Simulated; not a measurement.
# Sr5Ca3Si16 (Sr on 62 % of the Ca sites, one arrangement): spectral function in the small cell's zone, part 3 of 3

Aim: the bands of Sr5Ca3Si16 (Sr on 62 % of the Ca sites, one arrangement) unfolded onto the small cell's zone, to see what the second element does to them.

DFT, PBE, plane-wave PAW, default files, scalar-relativistic (the session's first sound run).

So far: Set-up; Relaxation; Unfolding onto the small cell.

The structure was built from a prototype and need not be the compound's stable phase.

### Step 3. Unfolding onto the small cell (continued)

Shapes are the site's partial DOS without matrix elements, which overweights lines from ligand s bands. Table of intensity by emission energy less the core level's binding energy, zero at the Fermi level; read off at these points; values in % of the unpolarised maximum:

| emission energy less the core level's binding energy (eV) | Si K-beta | Si K-beta, E along x | Si K-beta, E along y | Si K-beta, E along z | Si L2,3 |
| --- | --- | --- | --- | --- | --- |
| -23.0 | 0.526 | 0.523 | 0.523 | 0.532 | 0.362 |
| -22.0 | 0.812 | 0.811 | 0.811 | 0.812 | 0.525 |
| -21.0 | 0.683 | 0.677 | 0.677 | 0.693 | 0.500 |
| -20.0 | 0.635 | 0.626 | 0.626 | 0.652 | 0.551 |
| -19.0 | 0.843 | 0.836 | 0.836 | 0.856 | 0.737 |
| -18.0 | 1.60 | 1.61 | 1.61 | 1.57 | 1.30 |
| -17.0 | 2.99 | 3.03 | 3.03 | 2.91 | 2.69 |
| -16.0 | 1.78 | 1.76 | 1.76 | 1.82 | 1.70 |
| -15.0 | 1.18 | 1.11 | 1.11 | 1.30 | 1.72 |
| -14.0 | 1.17 | 1.06 | 1.06 | 1.38 | 2.39 |
| -13.0 | 1.45 | 1.27 | 1.27 | 1.82 | 4.02 |
| -12.0 | 2.20 | 1.85 | 1.85 | 2.92 | 8.94 |
| -11.0 | 4.62 | 3.69 | 3.69 | 6.50 | 36.9 |
| -10.0 | 10.9 | 8.35 | 8.35 | 15.9 | 99.5 |
| -9.0 | 16.2 | 11.9 | 11.9 | 24.8 | 90.3 |
| -8.0 | 18.2 | 13.7 | 13.7 | 27.4 | 59.9 |
| -7.0 | 21.2 | 17.5 | 17.5 | 28.5 | 51.7 |
| -6.0 | 26.7 | 23.5 | 23.5 | 33.0 | 38.6 |
| -5.0 | 35.0 | 31.6 | 31.6 | 42.0 | 25.6 |
| -4.0 | 87.0 | 82.5 | 82.5 | 96.0 | 16.1 |
| -3.8 | 96.6 | 93.2 | 93.2 | 103 | 16.1 |
| -3.6 | 99.8 | 98.6 | 98.6 | 102 | 15.0 |
| -3.0 | 83.9 | 86.7 | 86.7 | 78.3 | 12.1 |
| -2.0 | 94.4 | 119 | 119 | 44.7 | 8.65 |
| -1.8 | 96.5 | 126 | 126 | 36.8 | 9.25 |
| -1.7 | 96.3 | 127 | 127 | 34.4 | 10.8 |
| -1.0 | 82.7 | 104 | 104 | 38.9 | 36.8 |
| 0.0 | 33.7 | 38.6 | 38.6 | 21.3 | 16.8 |
| 1.0 | 6.24 | 7.22 | 7.22 | 4.13 | 0.815 |

Sums over each group's atoms; left-over states aren't shared out by site. Site centres, by row:

| group | element | shell | occupied states | centre of occupied part (eV) | centre up to the window's top (eV) |
| --- | --- | --- | --- | --- | --- |
| Ca | Ca | 4s | 1.009 | -5.974 | -1.159 |
| Ca | Ca | 3p | 17.79 | -21.93 | -21.93 |
| Ca | Ca | 4p | 0.1804 | -5.429 | -4.905 |
| Sr | Sr | 5s | 1.878 | -6.356 | -2.137 |
| Sr | Sr | 4p | 29.06 | -16.97 | -16.97 |
| Sr | Sr | 5p | 0.8368 | -5.814 | -5.388 |
| Si | Si | 3s | 21.57 | -7.561 | -5.787 |
| Si | Si | 3p | 52.13 | -3.692 | -2.48 |

Shapes are the site's partial DOS without matrix elements, which overweights lines from ligand s bands. Emission peaks, by row:

| line | energy (eV) | height (%) |
| --- | --- | --- |
| Si K-beta | -3.6 | 100 |
| Si K-beta | -1.8 | 96.66 |
| Si K-beta, E along x | -3.55 | 99.09 |
| Si K-beta, E along x | -1.7 | 127.4 |
| Si K-beta, E along y | -3.55 | 99.09 |
| Si K-beta, E along y | -1.7 | 127.4 |
| Si K-beta, E along z | -7.5 | 30.51 |
| Si K-beta, E along z | -5.35 | 44.55 |
| Si K-beta, E along z | -3.75 | 104 |
| Si K-beta, E along z | -0.65 | 41.02 |
| Si L2,3 | -9.95 | 100 |
| Si L2,3 | -7.6 | 68.68 |
| Si L2,3 | -5.5 | 42.6 |
| Si L2,3 | -3.9 | 16.31 |
| Si L2,3 | -2.85 | 12.6 |
| Si L2,3 | -0.65 | 39.91 |
| Si L2,3 | -0.15 | 28.6 |

Valence density in the ac plane of the conventional cell at fractional y = 0.124, with atoms of Sr and Ca and Si within 0.2 Å of it. It is the smooth field of the valence electrons, not physical close to the nuclei.

Ten steps, logarithmic in the rise over the least value, from '0' (0.1 e/Å³) to '9' (6.3 e/Å³), each cell a mean:
```
443333221111113331244443333221111113331244
333332211100123321243333332211100123321244
222221111000123333333222211111000123333333
111111110000023343321111111100000023343321
111100000000012333211222100000000012333211
453200000000112221123554310000000112221112
876300000000112211246776410000000112211136
996300011111111111367787410001111111110269
985201111111111002577776310111111111001489
863111111110000002578764111111110000001589
531112221000000002567642112221000000001466
211223221000000001344311223221000000001233
112333321000000001111112333321000000011111
223333321000001111111223333321000011111111
333223321000111222222333223321000111222222
443123321001112233333443123321001112233333
443233321111112333344443233321111112333344
```
Columns run along a (15.0 Å), rows up along c (6.2 Å), edges of the conventional cell, whose origin can differ from the input's. Atoms in or near the plane, at fractional coordinates: Sr at (0.50, 0.50), Ca at (0.00, 0.50), Si at (0.92, 0.92), Si at (0.41, 0.92), Si at (0.08, 0.08), Si at (0.59, 0.08).

ELF in the ac plane of the conventional cell at fractional y = 0.124, with atoms of Sr and Ca and Si within 0.2 Å of it. It is the smooth field of the valence electrons, not physical close to the nuclei.

Ten even steps from '0' (0.06) to '9' (0.86), each cell a mean:
```
986688753111147853369986688743111147853369
877777654211247644368877777653211247644368
655555654210257644577554555554210257644577
211234553200257887763111123443200257887764
000012332100147887520111001232100147887520
453001222100135764114786200122100135775201
997201232100125541159999500232100125652037
998202442100134420497379501332100135530279
996113542100134301793178302442000134410599
982035542000133102897795014531000233200699
620256641000122002799851146641000222100478
002578752000122100255201578752000122210022
135788863101234310000025788863101234421000
567667763101345433223467667763101355544333
775335763111345666666785335763111356666667
984346863111245788778984346763111345787778
984358852111236886469984358852111246885469
```
Columns run along a (15.0 Å), rows up along c (6.2 Å), edges of the conventional cell, whose origin can differ from the input's. Atoms in or near the plane, at fractional coordinates: Sr at (0.50, 0.50), Ca at (0.00, 0.50), Si at (0.92, 0.92), Si at (0.41, 0.92), Si at (0.08, 0.08), Si at (0.59, 0.08).

Electrostatic potential energy in the ac plane of the conventional cell at fractional y = 0.124, with atoms of Sr and Ca and Si within 0.2 Å of it. With pseudopotentials it is smooth inside the atoms' cores, unlike the true potential.

Values in eV, 9 rows by 16 columns, each cell a mean:
```
 -1  -4   9   9   9   3 -46 -21  -1  -4   9   9   9   3 -46 -22
  8   9  10  10  10   1 -28   0   8   9  10  10  10   1 -28   0
  3   7  11  11  10   8   6   7   1   6  11  11  10   8   6   8
-29   3  11  10   9   9   9 -13 -41   1  11  10   9   9   9  -7
-39   5  10   8   8  10   6 -42 -47   4  10   8   8  10   7 -34
 -6   9   9   9  10  11   5 -26 -12   9   9   9  10  11   6 -17
  8   3   5  10  11  11   8   5   7   3   5  10  11  11   9   6
  1 -37  -7  10  10  10   9   7   1 -37  -7  10  10  10   9   7
-14 -46   0   9   9   9  -9 -10 -14 -46   0   9   9   9  -9 -10
```
Columns run along a (15.0 Å; values clipped at the 3rd and 97th percentile), rows up along c (6.2 Å), edges of the conventional cell, whose origin can differ from the input's. Atoms in or near the plane, at fractional coordinates: Sr at (0.50, 0.50), Ca at (0.00, 0.50), Si at (0.92, 0.92), Si at (0.41, 0.92), Si at (0.08, 0.08), Si at (0.59, 0.08).

The spectra weight each projected shell by its atomic cross section (Dirac–Hartree–Slater) and angular factor, for linear light with the analyser at 10° from the polarisation. Broadening, on top of any smearing of the DOS itself: a Gaussian of 0.3 eV and a Lorentzian of 0.1 eV plus 0.08 times the binding energy (full widths), Fermi edge at 77 K. Curves are cut 10 eV under the photon energy, above any shell that the free atom's threshold puts out of reach, or at the lower edge of the window: 11.2 eV at 21.2 eV, 23.8 eV at 100 eV, 23.8 eV at 150 eV, 23.8 eV at 1486.7 eV and 23.8 eV at 8047.8 eV. A star in tables and legends marks shells that hold the states left over by the projection (2.8 % of the filled ones), a stand-in for orbitals that the files don't project on. Dipole terms alone, which is rough above 3 keV; no background, satellites or final-state effects.

Share of each shell in the spectrum's area (%), by photon energy:

| shell | 21.2 eV | 100 eV | 150 eV | 1486.7 eV | 8047.8 eV |
| --- | --- | --- | --- | --- | --- |
| Ca 3p | 0.0 | 32.7 | 40.6 | 20.2 | 6.7 |
| Si 3s | 21.5 | 19.6 | 15.6 | 15.3 | 21.8 |
| Si 3p | 35.0 | 37.7 | 27.6 | 4.1 | 0.8 |
| Sr 4p | 0.0 | 6.6 | 13.8 | 59.1 | 68.6 |
| Ca 3d* | 16.5 | 2.7 | 1.4 | 0.0 | 0.0 |
| Sr 4d* | 25.5 | 0.2 | 0.6 | 0.5 | 0.1 |

Cross sections used, in Mb an electron:

| shell | 21.2 eV | 100 eV | 150 eV | 1486.7 eV | 8047.8 eV |
| --- | --- | --- | --- | --- | --- |
| Ca 3p | - | 0.22 | 0.16 | 0.0011 | 5.2e-6 |
| Si 3s | 0.13 | 0.076 | 0.041 | 5.3e-4 | 7.1e-6 |
| Si 3p | 0.15 | 0.070 | 0.034 | 8.8e-5 | 2.4e-7 |
| Sr 4p | - | 0.056 | 0.046 | 0.0018 | 2.3e-5 |
| Ca 3d* | 3.3 | 0.23 | 0.075 | 3.2e-5 | 2.4e-8 |
| Sr 4d* | 2.5 | 0.023 | 0.028 | 2.4e-4 | 5.6e-7 |

States with weight above 0.08 nearest the zero at Γ of the zone, within the window kept, -9.0 to 3.5 eV (levels that the program groups as degenerate share a row):

| E (eV) | weight, total |
| --- | --- |
| -2.11 | 0.16 |
| -2.04 | 0.81 |
| -2.00 | 0.53 |
| -1.90 | 0.37 |
| -1.90 | 0.96 |
| -1.77 | 0.53 |
| -0.68 | 0.98 |
| 0.49 | 0.97 |
| 1.14 | 0.98 |
| 1.80 | 0.94 |

States with weight above 0.08 nearest the zero at X of the zone, within the window kept, -9.0 to 3.5 eV (levels that the program groups as degenerate share a row):

| E (eV) | weight, total |
| --- | --- |
| -2.30 | 0.97 |
| -2.29 | 0.09 |
| -2.21 | 0.09 |
| -1.97 | 0.94 |
| -1.94 | 0.85 |
| 1.56 | 0.76 |
| 1.57 | 0.79 |
| 1.63 | 0.13 |
| 1.73 | 0.15 |
| 2.03 | 0.08 |

States with weight above 0.08 nearest the zero at P of the zone, within the window kept, -9.0 to 3.5 eV (levels that the program groups as degenerate share a row):

| E (eV) | weight, total |
| --- | --- |
| -1.84 | 0.24 |
| -1.82 | 0.34 |
| -1.78 | 0.36 |
| -1.66 | 0.75 |
| -1.53 | 0.24 |
| 1.10 | 0.10 |
| 1.24 | 0.83 |
| 1.28 | 0.78 |
| 1.53 | 0.14 |
| 1.56 | 0.12 |

States with weight above 0.08 nearest the zero at N of the zone, within the window kept, -9.0 to 3.5 eV (levels that the program groups as degenerate share a row):

| E (eV) | weight, total |
| --- | --- |
| -1.20 | 0.49 |
| -1.16 | 0.50 |
| -0.67 | 0.48 |
| -0.65 | 0.45 |
| -0.51 | 0.50 |
| -0.50 | 0.50 |
| -0.16 | 0.45 |
| -0.14 | 0.49 |
| 0.55 | 0.50 |
| 0.56 | 0.50 |

The largest force component on a free atom is 0.039 eV/Å, a little over the usual target of 0.03 eV/Å. At the Fermi level the DOS is 8.35 states/eV a cell, and on the broadened curves Si 3p holds 66 % of the total there.

### Step 4. With PBEsol

This step: DFT, PBEsol, plane-wave PAW, default files, scalar-relativistic.

The run is repeated with PBEsol on the same cell, to see how much the levels hang on the functional.

The input, input.yaml:

```yaml
crystal:
  lattice:
    - [4.3643890375, 4.3643890375, 0.0]
    - [2.1821945188, -6.5465835563, 6.8611965498]
    - [6.5465835563, -2.1821945188, -6.8611965498]
  atoms:
    - { symbol: Ca, position: [0.0025262831, 0.5005716756, 0.4999409524] }
    - { symbol: Sr, position: [0.5019566935, 0.7488626543, 0.7502484205] }
    - { symbol: Ca, position: [-0.0025262831, -5.90476e-05, 0.0005716756] }
    - { symbol: Sr, position: [0.4980433065, 0.2502484205, 0.2488626543] }
    - { symbol: Sr, position: [0.5, 0.6241826035, 0.1241826035] }
    - { symbol: Sr, position: [0.0, 0.8761439519, 0.3761439519] }
    - { symbol: Ca, position: [0.5, 0.1246496758, 0.6246496758] }
    - { symbol: Sr, position: [0.0, 0.3754372753, 0.8754372753] }
    - { symbol: Si, position: [0.4152906611, 0.9167153842, 0.083485302] }
    - { symbol: Si, position: [0.9086575869, 0.1675232365, 0.3386668681] }
    - { symbol: Si, position: [0.4195056514, 0.4119635984, 0.5828107581] }
    - { symbol: Si, position: [0.9176098747, 0.6665299347, 0.8332829061] }
    - { symbol: Si, position: [0.4134813626, 0.7895014024, 0.4595403768] }
    - { symbol: Si, position: [0.9190298729, 0.0427747652, 0.7122521739] }
    - { symbol: Si, position: [0.40808111, 0.2851243351, 0.9551249713] }
    - { symbol: Si, position: [0.9183597567, 0.5421323395, 0.2125344384] }
    - { symbol: Si, position: [0.5804943486, 0.0828107581, 0.9119635984] }
    - { symbol: Si, position: [0.0823901253, 0.3332829061, 0.1665299347] }
    - { symbol: Si, position: [0.5847093389, 0.583485302, 0.4167153842] }
    - { symbol: Si, position: [0.0913424131, 0.8386668681, 0.6675232365] }
    - { symbol: Si, position: [0.5865186374, 0.9595403768, 0.2895014024] }
    - { symbol: Si, position: [0.0809701271, 0.2122521739, 0.5427747652] }
    - { symbol: Si, position: [0.59191889, 0.4551249713, 0.7851243351] }
    - { symbol: Si, position: [0.0816402433, 0.7125344384, 0.0421323395] }
kpoints:
  mp_grid: { grid: [6, 4, 4] }
scf:
  occupations: { method: fermi_dirac, width: 0.05 }
  n_extra_bands: 26
hamiltonian:
  xc: pbesol
  pseudopotentials: { kind: paw }
output:
  forces: true
  stress: true
  eigenstates:
    kpoints:
      - [0.0, 0.0, 0.0]
      - [0.08333333, -0.04166667, 0.04166667]
      - [0.16666667, -0.08333333, 0.08333333]
      - [0.25, -0.125, 0.125]
      - [0.33333333, -0.16666667, 0.16666667]
      - [0.41666667, -0.20833333, 0.20833333]
      # [... 35 more points ...]
      - [0.39324425, -0.30337788, 0.08986637]
      - [0.449422, -0.275289, 0.174133]
    e_range: [-9.0, 4.0]
    unfold: { supercell_matrix: [[1, 1, 2], [-1, 1, -1], [-1, 1, 1]] }
```

On the command line:

```console
dft run input.yaml --threads 8 --pin off --max-ram 12288MiB --backend cpu --events-out ev --progress --plain --runs-dir out
```

Numbers of over 12 decimals in the logs are rounded to 6 here.

Log:

```text
[...]
Crystal: 24 atoms, lattice volume = 522.765 Å³
Basis set: ecut = 420 eV, 10173 PW (Γ), exchange–correlation on 90×144×144 points (8 copies of the dense FFT grid, shifted against one another)
Bands: 98, of which v1, the nominal top of the filled ones, is band 72 counted from 1 (71 counted from 0)
Symmetry: 2 space group operations
[...]
k-points: 34 of 96 (time reversal used)
[...]
SCF iter   1: F=—  HF=-32796.348335 eV  |F-HF|=—  |Δ(HF+E_count)|=         —  Δρ=2.93e-3  dr2=9.67e-2  ethr=1.77e-3  ⟨swp⟩=9.6  Hψ=18283  notcnv=0  defer=185
[...]
SCF iter   8: F=-32796.324321 eV  HF=-32796.324321 eV  |F-HF|=8.05e-9  |Δ(HF+E_count)|=   2.30e-8  Δρ=6.98e-7  dr2=9.82e-9  ethr=6.94e-11  ⟨swp⟩=15.1  Hψ=18112  notcnv=0
SCF 1 converged in 8 iterations: F = -32796.324321 eV  dr2 = 9.82e-9
[...]
SCF converged after 8 iterations
Free energy (F): -32796.324321 eV
[...]
Internal energy: -32796.257913 eV  (E = F + TS)
E sigma→0 (E₀):  -32796.291117 eV
Entropy (-TS):   -0.066409 eV (-2.767 meV/atom)
Fermi energy:    8.212014 eV
[...]
--- Forces (eV/Å), atoms counted from 1 ---
  atom   1  Ca     0.00081199     0.00116353    -0.00728994
  atom   2  Sr     0.00156351     0.00019003     0.03959907
  atom   3  Ca    -0.00116353    -0.00081199     0.00728994
  atom   4  Sr    -0.00019003    -0.00156351    -0.03959907
  atom   5  Sr     0.00426648    -0.00426648     0.00000000
  atom   6  Sr     0.01116116    -0.01116116     0.00000000
  atom   7  Ca    -0.00322275     0.00322275     0.00000000
  atom   8  Sr    -0.01522364     0.01522364     0.00000000
  atom   9  Si     0.00229275    -0.00509242    -0.02847799
  atom  10  Si     0.00139174     0.00259711    -0.02492018
  atom  11  Si    -0.00032921    -0.01096112    -0.02721968
  atom  12  Si     0.00024175    -0.00048589    -0.02278048
  atom  13  Si    -0.00238556    -0.01310714    -0.02028438
  atom  14  Si    -0.01522334     0.00512675    -0.02768828
  atom  15  Si     0.01642644     0.01257338    -0.00877039
  atom  16  Si    -0.01079708    -0.00103075    -0.00934630
  atom  17  Si     0.01096112     0.00032921     0.02721968
  atom  18  Si     0.00048589    -0.00024175     0.02278048
  atom  19  Si     0.00509242    -0.00229275     0.02847799
  atom  20  Si    -0.00259711    -0.00139174     0.02492018
  atom  21  Si     0.01310714     0.00238556     0.02028438
  atom  22  Si    -0.00512675     0.01522334     0.02768828
  atom  23  Si    -0.01257338    -0.01642644     0.00877039
  atom  24  Si     0.00103075     0.01079708     0.00934630
  max |Σ_I F_I| component: 7.33e-7 eV/Å
--- Stress (GPa, compression-positive) ---
       -1.197545       0.009162      -0.025146
        0.009162      -1.197545      -0.025146
       -0.025146      -0.025146      -1.822545
  P = ⅓ Tr σ = -1.4059 GPa (-14.059 kbar)
--- Band table (eV; the first three rows and the last of 34) ---
  k-point 0: bands = [... 68 lower, 7.1466, 7.1682, 7.1740, 7.5203, 8.6606, 9.3340, 9.6571, 9.7246, ... 22 higher]
  k-point 1: bands = [... 68 lower, 7.1589, 7.4857, 7.6686, 7.7410, 8.7736, 8.9418, 9.0900, 9.3905, ... 22 higher]
  k-point 2: bands = [... 68 lower, 7.5008, 7.5132, 7.8811, 7.9056, 8.8313, 8.8709, 8.9976, 8.9990, ... 22 higher]
  k-point 33: bands = [... 68 lower, 7.7076, 7.7083, 7.8926, 7.9499, 8.0724, 8.0847, 8.7400, 8.7445, ... 22 higher]
```

Elapsed: 42 s, on 8 threads of INTEL XEON PLATINUM 8581C at 2.30GHz (Emerald Rapids), shared host; peak memory 3.3 GiB.

Numbers from this step:

```
free energy             : -32796.3243 eV
energy at zero smearing : -32796.2911 eV
smearing term TS        : 0.06641 eV
Fermi energy            : 8.212 eV
pressure                : -1.406 GPa
```

A(k,E), total over k along the path and E. Zero: Fermi level.

Ten even steps from '0' (0.0 eV⁻¹) to '9' (6.9 eV⁻¹), each cell a mean:
```
223421213232233433533433454632
974014331003113134258234531256
231022200000132343342312233222
233452123000200012332442200022
223532221344110002222255200100
223300000000222233422200131000
012310000000012222110000004100
110031000000135420011000010354
011002200002312222100121112222
441000332433220022345567753222
543444246222000001344200002111
002000210222000021100200000011
420121000012446644234453332222
023001344432220000010010012100
001222000000000000100001000011
000110000000000002000000432222
000002000000122210000001011000
000000200001100000000000000100
000000013320000000000010000010
000000021121000011000100000001
222222100000122200112000000000
122222100000000000121000000000
```
Columns: k along the path (Å⁻¹) from 0 to 3.83 (not evenly spaced); rows upwards: E (eV) from -8.7 to 3.7.

Peaks of A(k,E) at the labelled points: for each region the eleven nearest the zero at most, each over 6 % of that point's highest, and the highest may be left out; weight and spread sum the levels within three half widths or 0.3 eV, so near peaks share levels. Peaks of the spectral function, the first 40 of 63 rows:

| point | weight on | E (eV) | A (1/eV) | weight near the peak | rms spread of levels (eV) |
| --- | --- | --- | --- | --- | --- |
| Γ | total | -2.02 | 9.899 | 3.976 | 0.126 |
| Γ | total | -1.88 | 10.21 | 3.873 | 0.114 |
| Γ | total | -1.78 | 5.315 | 3.255 | 0.092 |
| Γ | total | -0.7 | 6.16 | 0.982 | 0 |
| Γ | total | 0.44 | 6.109 | 0.974 | 0 |
| Γ | total | 1.12 | 6.371 | 0.983 | 0 |
| Γ | total | 1.74 | 5.957 | 1.006 | 0.046 |
| Γ | total | 2.66 | 19.75 | 4.767 | 0.067 |
| Γ | total | 2.78 | 12.6 | 4.756 | 0.066 |
| Γ | total | 3.08 | 1.326 | 1.156 | 0.131 |
| Γ | total | 3.24 | 1.266 | 1.127 | 0.112 |
| X | total | -7.02 | 11 | 1.983 | 0.019 |
| X | total | -3.84 | 8.08 | 1.937 | 0.038 |
| X | total | -3.78 | 8.211 | 1.937 | 0.038 |
| X | total | -2.32 | 9.289 | 2.05 | 0.044 |
| X | total | -1.96 | 10.67 | 1.961 | 0.079 |
| X | total | -1.68 | 0.962 | 1.91 | 0.093 |
| X | total | 1.56 | 9.895 | 1.856 | 0.048 |
| X | total | 2 | 0.854 | 0.302 | 0.172 |
| X | total | 2.68 | 1.998 | 0.479 | 0.094 |
| X | total | 2.88 | 1.559 | 0.559 | 0.161 |
| X | total | 3.24 | 8.343 | 1.619 | 0.048 |
| P | total | -7.02 | 10.77 | 1.99 | 0.027 |
| P | total | -3.78 | 8.995 | 1.93 | 0.031 |
| P | total | -2.52 | 12.03 | 1.907 | 0.017 |
| P | total | -1.82 | 5.594 | 1.972 | 0.112 |
| P | total | -1.66 | 5.362 | 1.93 | 0.102 |
| P | total | 1.24 | 8.657 | 1.993 | 0.112 |
| P | total | 1.52 | 1.982 | 1.064 | 0.12 |
| P | total | 3.44 | 1.269 | 0.359 | 0.099 |
| N | total | -5.5 | 5.255 | 1 | 0.025 |
| N | total | -3.46 | 12.79 | 2.969 | 0.058 |
| N | total | -1.18 | 5.513 | 0.993 | 0.02 |
| N | total | -0.66 | 6.559 | 1.986 | 0.085 |
| N | total | -0.5 | 7.038 | 2.001 | 0.091 |
| N | total | -0.14 | 6.201 | 1.012 | 0.033 |
| N | total | 0.54 | 6.173 | 0.995 | 0.002 |
| N | total | 2.12 | 5.866 | 1.01 | 0.039 |
| N | total | 2.68 | 5.954 | 1.014 | 0.041 |
| N | total | 3.34 | 6.042 | 1.959 | 0.129 |

Levels are drawn here with a half width of 0.05 eV, so heights of A(k,E) don't compare between steps with other widths.

### Step 5. Outcome

```json
{"least gap of the main run, on its meshes and path": "under 0.05 eV or none", "weight of the stored levels near the edges (6 eV each way at most) held by levels of under half a state": "22 %, in 20.4 levels a point", "strongest listed peak within 13 eV of the zero, at 1486.7 eV": "9.9 eV binding, mostly Si 3s", "strongest listed peak within 13 eV of the zero, at 21.2 eV": "1.1 eV binding, led by Sr 4d*"}
```

**Reading.** In Sr5Ca3Si16 (Sr on 62 % of the Ca sites, one arrangement), 57 % of the unfolded weight of the stored levels near the edges (6 eV each way at most) lies in levels of weight 0.8 or more, which follow one band of the small cell, and 22 % in levels under 0.5 (counting the strongest levels, 40 or so a point); close or degenerate levels can share a band's weight without a visible splitting, and the cell has no clear gap on its mesh. At 21.2 eV the valence spectrum has its highest listed peaks within 10.8 eV at 1.1 eV (mixed, Sr 4d* leading) and 3.6 eV (Si 3p). At 1486.7 eV the valence spectrum has its highest listed peaks within 13 eV at 1.1 eV (mixed, Si 3s leading), 3.7 eV (Si 3p), 5.5 eV (Si 3s), 7.6 eV (Si 3s) and 9.9 eV (Si 3s), and the deeper Sr 4p line at 16.9 eV is higher still (without the spin–orbit splitting that a measurement shows). The shell named is the one with most of the intensity, cross sections included, not always the one with most states there. The Sr 4d* share drops to 0 % at 100 eV: its radial node makes the dipole matrix element pass through a Cooper minimum near there. Point labels of the unfolded spectra are those of the small cell's ideal zone; band tables of other cells use their own zones, and a strained cell shifts the points a little. One cell of 24 atoms and one direction of each star were sampled; over many such cells the split levels would merge into broadened bands.

[Logs are printed without paths, hosts, clocks, repeated set-up lines and the standing remarks that a program may print on its own settings, such as how far it seeks lower states.]

[Hosts, paths, dates, database ids (printed as entryN), source tags and the programs' standing remarks are cut or masked in the printed files.]

[Maps of the electrostatic potential energy from the program leave out the sawtooth potential of an applied field or a dipole correction, so their vacuum need not be flat; work functions include it.]
